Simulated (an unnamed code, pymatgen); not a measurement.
## Powder pattern of MoPS

Space group Immm (no. 71), a = 3.3268 Å, b = 4.6596 Å, c = 11.7443 Å.

```
site  atom    x       y       z
  4j    Mo  1/2       0  0.6216
  4i     S  1/2     1/2  0.7143
  4h     P  1/2  0.7608       0
```

The structure is made up (other elements in a known structure type) and was relaxed with DFT (r2SCAN) in that symmetry; it need not be stable.

Q: Which lines appear with Cu Kα (mean) X-rays, λ = 1.54184 Å between 5° and 75°, and how strong are they (lines of intensity 2 or more; no thermal factor)?

```tsv
2θ (°)	d (Å)	I	hkl
20.506	4.3311	100.0	011
27.874	3.2008	27.7	101
29.808	2.9973	22.2	013
30.445	2.9361	10.4	004
33.086	2.7075	35.8	110
35.409	2.5350	88.9	103
36.546	2.4587	15.5	112
38.647	2.3298	26.1	020
41.708	2.1656	12.3	022
43.130	2.0974	43.0	015
45.576	1.9904	84.7	114
47.378	1.9188	17.0	105
48.318	1.8836	61.2	121
49.975	1.8250	27.7	024
53.412	1.7154	11.7	123
55.222	1.6634	22.2	200
58.468	1.5785	11.2	017
59.534	1.5528	10.7	211
60.089	1.5398	6.6	031
61.916	1.4987	3.0	026
63.355	1.4680	8.2	008
64.018	1.4544	5.0	213
64.373	1.4473	2.6	204
66.429	1.4074	3.7	130
69.426	1.3538	8.7	220
71.522	1.3192	4.6	222
72.530	1.3033	17.6	215
73.032	1.2956	7.4	035
73.363	1.2905	16.8	118
74.812	1.2691	21.6	134
```

The strongest lines are 011 at 20.51°, 103 at 35.41° and 114 at 45.58°. Calculated with pymatgen: kinematic powder X-ray diffraction, neutral independent atoms without anomalous dispersion, Lorentz-polarisation factor of an unpolarised beam without monochromator.

Intensity goes as |F|² × multiplicity × Lorentz-polarisation factor, with F = Σ f exp(−B s²) × Σ exp 2πi(hx + ky + lz) over the elements, s = sin θ/λ (f in electrons):

| hkl | s (Å⁻¹) | Mo: f·T × phase sum | S: f·T × phase sum | P: f·T × phase sum | abs F | m | LP | I |
| --- | --- | --- | --- | --- | --- | --- | --- | --- |
| 011 | 0.115 | 37.82 × (-2.89) | 13.69 × (0.89) | 12.66 × (0.27) | 93.6 | 4 | 60.2 | 100.0 |
| 114 | 0.251 | 30.56 × (3.99) | 9.91 × (2.50) | 9.32 × (-0.27) | 144.0 | 8 | 10.8 | 84.7 |
| 020 | 0.215 | 32.43 × (4.00) | 10.74 × (4.00) | 10.02 × (-3.96) | 133.0 | 2 | 15.6 | 26.1 |

For 011, |F| is 36 % of what all atoms in phase would give; for 011 it is 36 %.

Run times and hardware (MoPS), all on 4 threads of Arm Neoverse V1, shared host:

| program | run | level | atoms | k-mesh | cutoff | wall time |
| --- | --- | --- | --- | --- | --- | --- |
| pymatgen | X-ray powder pattern | – | – | – | – | 1.4 s |
| unnamed code | cell relaxation | r2SCAN | 6 | 9×9×9 | 500 eV | 2 min |

[Logs are printed without paths, hosts, clocks, repeated set-up lines and the standing remarks that a program may print on its own settings, such as how far it seeks lower states.]

[A formula made up here can match a known compound.]
